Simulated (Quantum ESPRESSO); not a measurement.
# The (110) face of zinc-blende BN (14-atom slab): surface electronic structure, part 5 of 6

Aim: the bands that angle-resolved photoemission would see on the (110) face of zinc-blende BN (14-atom slab), and the vacuum level.

Quantum ESPRESSO 7.5; DFT, PBEsol, plane waves, ultrasoft GBRV pseudopotentials, scalar-relativistic.

So far, gap on the k-mesh (eV): step 2 (relaxing the atoms) 2.19.

## Step 6: Bands by layer

The bands are solved at chosen points on the fixed potential, and their plane-wave coefficients give each state's share by layer.

bands.in

```
&control
  calculation = 'bands'
  prefix = 'pes'
  outdir = './tmp'
  pseudo_dir = './pp'
  verbosity = 'high'
/
&system
  ibrav = 0
  nat = 14
  ntyp = 2
  ecutwfc = 40.0
  ecutrho = 200.0
  occupations = 'smearing'
  nbnd = 40
  smearing = 'fd'
  degauss = 0.00147
/
&electrons
  conv_thr = 8.4e-08
  mixing_beta = 0.3
  electron_maxstep = 120
  mixing_mode = 'local-TF'
  diago_full_acc = .true.
/
ATOMIC_SPECIES
N 14.0070 n_pbesol_v1.2.uspp.F.UPF
B 10.8100 b_pbesol_v1.4.uspp.F.UPF
CELL_PARAMETERS angstrom
 2.556191030 0.000000000 0.000000000
 0.000000000 3.615001150 0.000000000
 0.000000000 0.000000000 21.968572910
ATOMIC_POSITIONS crystal
N 0.500000000 0.232784020 0.674095150
B 0.000000000 0.049123790 0.664430530
B 0.500000000 0.500020630 0.618678170
N 1.000000000 0.742808880 0.617707660
B 0.000000000 0.000000000 0.558178360
N 0.500000000 0.250000000 0.558178360
B 0.500000000 0.500000000 0.500000000
N 1.000000000 0.750000000 0.500000000
B 0.000000000 0.000000000 0.441821640
N 0.500000000 0.250000000 0.441821640
B 0.500000000 0.500020630 0.381321830
N 1.000000000 0.742808880 0.382292340
B 0.000000000 0.049123790 0.335569470
N 0.500000000 0.232784020 0.325904850
K_POINTS crystal
36
 0.50000000 0.00000000 0.00000000 1
 0.45000000 0.00000000 0.00000000 1
 0.40000000 0.00000000 0.00000000 1
 0.35000000 0.00000000 0.00000000 1
 0.30000000 0.00000000 0.00000000 1
 0.25000000 0.00000000 0.00000000 1
 ! [... 28 more points ...]
 0.50000000 0.12500000 0.00000000 1
 0.50000000 0.06250000 0.00000000 1
```

On the command line:

```bash
> OMP_NUM_THREADS=1 mpirun -n 4 pw.x -nk 4 -in bands.in > bands.out
```

Output:

```text
[banner, memory and clock lines left out]
Program PWSCF v.7.5 starts

          URL

     Atomic positions and unit cell read from directory:
     ./tmp/pes.save/

     Message from routine setup:
     using ibrav=0 with symmetry is DISCOURAGED, use correct ibrav instead

     G-vector sticks info

     bravais-lattice index     =            0
     lattice parameter (alat)  =       4.8305  a.u.
     unit-cell volume          =    1369.9357 (a.u.)^3
     number of atoms/cell      =           14
     number of atomic types    =            2
     number of electrons       =        56.00
     number of Kohn-Sham states=           40
     kinetic-energy cutoff     =      40.0000  Ry
     charge density cutoff     =     200.0000  Ry
     Exchange-correlation= SLA  PW   PSX  PSC
                           (   1   4  10   8   0   0   0)

     celldm(1)=   4.830501  celldm(2)=   0.000000  celldm(3)=   0.000000
     celldm(4)=   0.000000  celldm(5)=   0.000000  celldm(6)=   0.000000

     crystal axes: (cart. coord. in units of alat)
               a(1) = (   1.000000   0.000000   0.000000 )
               a(2) = (   0.000000   1.414214   0.000000 )
               a(3) = (   0.000000   0.000000   8.594261 )

     reciprocal axes: (cart. coord. in units 2 pi/alat)
               b(1) = (  1.000000  0.000000  0.000000 )
               b(2) = (  0.000000  0.707107  0.000000 )
               b(3) = (  0.000000  0.000000  0.116357 )

     PseudoPot. # 1 for N  read from file:
     ./pp/n_pbesol_v1.2.uspp.F.UPF
     Pseudo is Ultrasoft + core correction, Zval =  5.0
     Generated by new atomic code, or converted to UPF format
     Using radial grid of  729 points,  4 beta functions with:
                l(1) =   0
                l(2) =   0
                l(3) =   1
                l(4) =   1
     Q(r) pseudized with  8 coefficients,  rinner =    0.900   0.900   0.900

     PseudoPot. # 2 for B  read from file:
     ./pp/b_pbesol_v1.4.uspp.F.UPF
     Pseudo is Ultrasoft + core correction, Zval =  3.0
     Generated by new atomic code, or converted to UPF format
     Using radial grid of  781 points,  4 beta functions with:
                l(1) =   0
                l(2) =   0
                l(3) =   1
                l(4) =   1
     Q(r) pseudized with  8 coefficients,  rinner =    1.100   1.100   1.100

     atomic species   valence    mass     pseudopotential
     N                 5.00    14.00700     N ( 1.00)
     B                 3.00    10.81000     B ( 1.00)

      4 Sym. Ops. (no inversion) found

                                    s                        frac. trans.

      isym =  1     identity

 cryst.   s( 1) = (     1          0          0      )
                  (     0          1          0      )
                  (     0          0          1      )

 cart.    s( 1) = (  1.0000000  0.0000000  0.0000000 )
                  (  0.0000000  1.0000000  0.0000000 )
                  (  0.0000000  0.0000000  1.0000000 )

      isym =  2     180 deg rotation - cart. axis [0,1,0]

 cryst.   s( 2) = (    -1          0          0      )
                  (     0          1          0      )
                  (     0          0         -1      )

 cart.    s( 2) = ( -1.0000000  0.0000000  0.0000000 )
                  (  0.0000000  1.0000000  0.0000000 )
                  (  0.0000000  0.0000000 -1.0000000 )

      isym =  3     inv. 180 deg rotation - cart. axis [0,0,1]

 cryst.   s( 3) = (     1          0          0      )
                  (     0          1          0      )
                  (     0          0         -1      )

 cart.    s( 3) = (  1.0000000  0.0000000  0.0000000 )
                  (  0.0000000  1.0000000  0.0000000 )
                  (  0.0000000  0.0000000 -1.0000000 )

      isym =  4     inv. 180 deg rotation - cart. axis [1,0,0]

 cryst.   s( 4) = (    -1          0          0      )
                  (     0          1          0      )
                  (     0          0          1      )

 cart.    s( 4) = ( -1.0000000  0.0000000  0.0000000 )
                  (  0.0000000  1.0000000  0.0000000 )
                  (  0.0000000  0.0000000  1.0000000 )

   Cartesian axes

     site n.     atom                  positions (alat units)
         1        N      tau(   1) = (   0.5000000   0.3292064   5.7933497  )
         2        B      tau(   2) = (   0.0000000   0.0694716   5.7102894  )
         3        B      tau(   3) = (   0.5000000   0.7071362   5.3170817  )
         4        N      tau(   4) = (   1.0000000   1.0504907   5.3087409  )
         5        B      tau(   5) = (   0.0000000   0.0000000   4.7971305  )
         6        N      tau(   6) = (   0.5000000   0.3535535   4.7971305  )
         7        B      tau(   7) = (   0.5000000   0.7071070   4.2971305  )
         8        N      tau(   8) = (   1.0000000   1.0606605   4.2971305  )
         9        B      tau(   9) = (   0.0000000   0.0000000   3.7971305  )
        10        N      tau(  10) = (   0.5000000   0.3535535   3.7971305  )
        11        B      tau(  11) = (   0.5000000   0.7071362   3.2771793  )
        12        N      tau(  12) = (   1.0000000   1.0504907   3.2855202  )
        13        B      tau(  13) = (   0.0000000   0.0694716   2.8839716  )
        14        N      tau(  14) = (   0.5000000   0.3292064   2.8009113  )

   Crystallographic axes

     site n.     atom                  positions (cryst. coord.)
         1        N      tau(   1) = (  0.5000000  0.2327840  0.6740951  )
         2        B      tau(   2) = (  0.0000000  0.0491238  0.6644305  )
         3        B      tau(   3) = (  0.5000000  0.5000206  0.6186782  )
         4        N      tau(   4) = (  1.0000000  0.7428089  0.6177077  )
         5        B      tau(   5) = (  0.0000000  0.0000000  0.5581784  )
         6        N      tau(   6) = (  0.5000000  0.2500000  0.5581784  )
         7        B      tau(   7) = (  0.5000000  0.5000000  0.5000000  )
         8        N      tau(   8) = (  1.0000000  0.7500000  0.5000000  )
         9        B      tau(   9) = (  0.0000000  0.0000000  0.4418216  )
        10        N      tau(  10) = (  0.5000000  0.2500000  0.4418216  )
        11        B      tau(  11) = (  0.5000000  0.5000206  0.3813218  )
        12        N      tau(  12) = (  1.0000000  0.7428089  0.3822923  )
        13        B      tau(  13) = (  0.0000000  0.0491238  0.3355695  )
        14        N      tau(  14) = (  0.5000000  0.2327840  0.3259049  )

     number of k points=    36  Fermi-Dirac smearing, width (Ry)=  0.0015
                       cart. coord. in units 2pi/alat
        k(    1) = (   0.5000000   0.0000000   0.0000000), wk =   0.0555556
        k(    2) = (   0.4500000   0.0000000   0.0000000), wk =   0.0555556
        k(    3) = (   0.4000000   0.0000000   0.0000000), wk =   0.0555556
        k(    4) = (   0.3500000   0.0000000   0.0000000), wk =   0.0555556
        k(    5) = (   0.3000000   0.0000000   0.0000000), wk =   0.0555556
        k(    6) = (   0.2500000   0.0000000   0.0000000), wk =   0.0555556
        k(    7) = (   0.2000000   0.0000000   0.0000000), wk =   0.0555556
        k(    8) = (   0.1500000   0.0000000   0.0000000), wk =   0.0555556
        k(    9) = (   0.1000000   0.0000000   0.0000000), wk =   0.0555556
        k(   10) = (   0.0500000   0.0000000   0.0000000), wk =   0.0555556
        k(   11) = (   0.0000000   0.0000000   0.0000000), wk =   0.0555556
        k(   12) = (   0.0000000   0.0441942   0.0000000), wk =   0.0555556
        k(   13) = (   0.0000000   0.0883883   0.0000000), wk =   0.0555556
        k(   14) = (   0.0000000   0.1325825   0.0000000), wk =   0.0555556
        k(   15) = (   0.0000000   0.1767766   0.0000000), wk =   0.0555556
        k(   16) = (   0.0000000   0.2209708   0.0000000), wk =   0.0555556
[...]
cryst. coord.
[...]
k(   29) = (   0.5000000   0.5000000   0.0000000), wk =   0.0555556
        k(   30) = (   0.5000000   0.4375000   0.0000000), wk =   0.0555556
        k(   31) = (   0.5000000   0.3750000   0.0000000), wk =   0.0555556
        k(   32) = (   0.5000000   0.3125000   0.0000000), wk =   0.0555556
        k(   33) = (   0.5000000   0.2500000   0.0000000), wk =   0.0555556
        k(   34) = (   0.5000000   0.1875000   0.0000000), wk =   0.0555556
        k(   35) = (   0.5000000   0.1250000   0.0000000), wk =   0.0555556
        k(   36) = (   0.5000000   0.0625000   0.0000000), wk =   0.0555556

     Dense  grid:    65393 G-vectors     FFT dimensions: (  24,  32, 192)

     Smooth grid:    46827 G-vectors     FFT dimensions: (  20,  27, 180)

     Dynamical RAM for                 wfc:       3.57 MB

     Dynamical RAM for     wfc (w. buffer):       3.57 MB

     Dynamical RAM for           str. fact:       2.00 MB

     Dynamical RAM for           local pot:       0.00 MB

     Dynamical RAM for          nlocal pot:      10.00 MB

     Dynamical RAM for                qrad:       0.65 MB

     Dynamical RAM for          rho,v,vnew:       6.37 MB

     Dynamical RAM for           G-vectors:       4.10 MB

     Dynamical RAM for          h,s,v(r/c):       0.29 MB

     Dynamical RAM for          <psi|beta>:       0.07 MB

     Dynamical RAM for                 psi:       7.14 MB

     Dynamical RAM for                hpsi:       7.14 MB

     Dynamical RAM for                spsi:       7.14 MB

     Dynamical RAM for      wfcinit/wfcrot:       7.18 MB

     Dynamical RAM for           addusdens:      13.22 MB

     The potential is recalculated from file :
     ./tmp/pes.save/charge-density

     negative rho (up, down):  4.306E-04 0.000E+00
     Starting wfcs are   56 randomized atomic wfcs

     Band Structure Calculation
     Davidson diagonalization with overlap

     Computing kpt #:     1  of     9 on this pool

     Computing kpt #:     2  of     9 on this pool

     Computing kpt #:     3  of     9 on this pool

     Computing kpt #:     4  of     9 on this pool

     Computing kpt #:     5  of     9 on this pool

     Computing kpt #:     6  of     9 on this pool

     Computing kpt #:     7  of     9 on this pool

     Computing kpt #:     8  of     9 on this pool

     Computing kpt #:     9  of     9 on this pool

     ethr =  1.50E-10,  avg # of iterations = 57.0

     End of band structure calculation

          k = 0.5000 0.0000 0.0000 (  5834 PWs)   bands (ev):

   -16.1127 -15.9237 -15.6229 -15.2800 -14.8307 -14.2173 -13.8123  -8.1752
    -7.8480  -7.4116  -7.2888  -7.2438  -7.1627  -7.1060  -5.6394  -5.5815
    -5.0653  -4.9504  -4.6901  -4.5870  -4.4966  -3.9899  -3.8049  -3.1805
    -2.6326  -2.5960  -0.0563   0.2345   2.8339   3.2495   5.4443   6.3354
     7.5593   8.7558   9.9917  10.0049  10.0675  10.4369  11.3607  11.7518

          k = 0.4500 0.0000 0.0000 (  5826 PWs)   bands (ev):

   -16.6279 -16.0268 -15.4267 -15.0452 -14.9081 -14.0690 -13.8760  -8.0700
    -7.9344  -7.7207  -7.5613  -7.1370  -6.6406  -6.6030  -5.9124  -5.7288
    -5.2037  -4.7100  -4.6437  -4.5348  -4.5090  -4.0044  -3.7732  -3.1478
    -2.8417  -2.3414  -0.1247   0.1700   3.0055   3.3913   5.5706   6.3064
     7.7181   8.6447   9.8982   9.9102  10.3333  10.5773  11.0135  11.3312

          k = 0.4000 0.0000 0.0000 (  5832 PWs)   bands (ev):

   -17.2077 -16.5566 -15.4642 -14.8808 -14.5019 -14.0298 -13.8804  -8.0051
    -7.9361  -7.8621  -7.6544  -6.6858  -6.3410  -6.2202  -5.8520  -5.8154
    -5.3535  -4.9226  -4.8362  -4.3817  -4.0076  -3.9794  -3.7411  -3.0714
    -2.9930  -2.0705  -0.2657   0.0331   3.4489   3.7649   5.9302   6.2944
     8.0937   8.3939   9.6644  10.0564  10.2861  10.4747  10.7968  10.7974

          k = 0.3500 0.0000 0.0000 (  5824 PWs)   bands (ev):

   -17.7493 -17.0638 -15.8870 -14.4608 -14.4258 -14.0337 -13.7950  -8.0542
[...]
k = 0.3000 0.0000 0.0000 (  5856 PWs)   bands (ev):

[...]
k = 0.2500 0.0000 0.0000 (  5862 PWs)   bands (ev):

[...]
k = 0.2000 0.0000 0.0000 (  5860 PWs)   bands (ev):

[...]
k = 0.1500 0.0000 0.0000 (  5830 PWs)   bands (ev):

[...]
k = 0.1000 0.0000 0.0000 (  5835 PWs)   bands (ev):

[...]
k = 0.0500 0.0000 0.0000 (  5819 PWs)   bands (ev):

[...]
k = 0.0000 0.0000 0.0000 (  5827 PWs)   bands (ev):

[...]
k = 0.0000 0.0442 0.0000 (  5821 PWs)   bands (ev):

[...]
k = 0.0000 0.0884 0.0000 (  5820 PWs)   bands (ev):

[...]
k = 0.0000 0.1326 0.0000 (  5858 PWs)   bands (ev):

[...]
k = 0.0000 0.1768 0.0000 (  5818 PWs)   bands (ev):

[...]
k = 0.0000 0.2210 0.0000 (  5846 PWs)   bands (ev):

[...]
k = 0.5000 0.3536 0.0000 (  5888 PWs)   bands (ev):

[...]
k = 0.5000 0.3094 0.0000 (  5894 PWs)   bands (ev):

[...]
k = 0.5000 0.2652 0.0000 (  5904 PWs)   bands (ev):

[...]
k = 0.5000 0.2210 0.0000 (  5896 PWs)   bands (ev):

[...]
k = 0.5000 0.1768 0.0000 (  5872 PWs)   bands (ev):

[...]
k = 0.5000 0.1326 0.0000 (  5866 PWs)   bands (ev):

[...]
k = 0.5000 0.0884 0.0000 (  5840 PWs)   bands (ev):

[...]
-4.9700  -4.7050  -4.6863  -4.5345  -4.2687  -3.9303  -3.7060  -3.0898
    -2.6116  -2.5433   0.0064   0.2835   3.1396   3.4476   5.9514   6.4936
     7.7132   8.6608   9.8200  10.3896  10.4844  10.4936  11.4932  11.7241

          k = 0.5000 0.0442 0.0000 (  5834 PWs)   bands (ev):

   -16.0945 -15.9060 -15.6060 -15.2645 -14.8170 -14.2064 -13.8034  -8.1532
    -7.8456  -7.5880  -7.4182  -7.3968  -7.3822  -7.2147  -5.4611  -5.4428
    -4.9523  -4.9095  -4.6887  -4.6043  -4.5125  -3.9692  -3.7723  -3.1508
    -2.6272  -2.5863  -0.0397   0.2465   2.9145   3.2996   5.5759   6.3709
     7.5917   8.7303   9.9279  10.1408  10.1429  10.4643  11.3923  11.7501

     XML data file, pseudopotentials, collected wavefunctions

                                        0.00s GPU  (     545 calls)
```

The job ended after 36 s (4 MPI ranks of Arm Neoverse V1, shared host; 2.4 min of CPU time).

A(k,E), total over k along the path and E. Zero: valence-band maximum.

Ten even steps from '_' (0.0 eV⁻¹) to '@' (9.1 eV⁻¹), each cell a mean:
```
______....____________________________________________..::::--..__________
____..::______________________________________________________..==________
__::::____________________________________________________________--::..__
--::________________________________________________________________::::--
__________________________________________________________________________
__________________________________________________________________________
__________________________________________________________________________
__________________________________________________________________________
__________________..::........____________________......::......__________
..::________..--==--==----::::----======--==----::::::::::::--::==::--::..
::::--------::____::..::::________________________________________......::
________..______::::..::::==..____________________________________________
______________::----==--====**--__________________________________________
________......++--::::--::--==**%%##--==++==--::....______________________
____::..____--..::..::::::::::--**@@@@%%++**##++==++====----::____________
::..____....--::..__________::..--==####**::::==::--::::======++--------::
::::----====--....________------..--++----..____==::==::......::::::::::::
......--..==--++==**++++**--::--##++::----++..::::::..==--::::::--........
--==++======::__::______..::====______..--==::..::==__..======--==**--==--
::----::++----::::----====--==__________..::--..____==....::::::----==::::
++**--..--::..--==++==::__::::::..__________::::____::==..______::--++##++
::::--##==__::__::____..::..____..----==--==::==--::::..--========++++::::
```
Columns: k along the path (Å⁻¹) from 0 to 4.20 (not evenly spaced); rows upwards: E (eV) from -6.01 to 3.95.

A(k,E), top over k along the path and E. Zero: valence-band maximum.

Ten even steps from '_' (0.01 eV⁻¹) to '@' (2.21 eV⁻¹), each cell a mean:
```
______::::____________________________________________--====**--__________
____::--______________________________________________________--##..______
..--++____________________________________________________________**==::..
++==________________________________________________________________====++
..______________________________________________________________________..
__________________________________________________________________________
__________________________________________________________________________
__________________________________________________________________________
__________________::--::::::::______________......::::------::::__________
--==..______::****======++====****%%%%%%##%%**++++++======--++++%%==++----
====****++**==____........________________________________________::----==
______..::______..--..------______________________________________________
______________..====++==++==++::__________________________________________
________::....==--::::--::==**##====::--==--::::::..______________________
____::..____..::::..::::::::--==%%@@%%%%++++++==--++==++==--::____________
--::______..==--..__________::..==**%%##**------::--....--====**======----
::==++++======....________----==::==%%==--..____----++::........--==----::
::--......**++****########==::==@@**::++++==..::::::::**----::::::....--::
++**++++==++::__::____..::==++++..____..++**::..::==__..++++**++++++==++++
::::::..++------::++++**++==++__________..====..____==..::------====::..::
::--::..==::::==####++::__..::--..__..____..==::__..::++..______..::----::
....--##==__::__::____::--..____..====++==++--++::::--..========--**##::..
```
Columns: k along the path (Å⁻¹) from 0 to 4.20 (not evenly spaced); rows upwards: E (eV) from -6.01 to 3.95.

(Part 5 of 6 ends here.)

[Logs are printed without paths, hosts, clocks, repeated set-up lines and the standing remarks that a program may print on its own settings, such as how far it seeks lower states.]

[Hosts, paths, dates, database ids (printed as entryN), source tags and the programs' standing remarks are cut or masked in the printed files.]

[Maps of the electrostatic potential energy from the unnamed code leave out the sawtooth potential of an applied field or a dipole correction, so their vacuum need not be flat; work functions include it.]
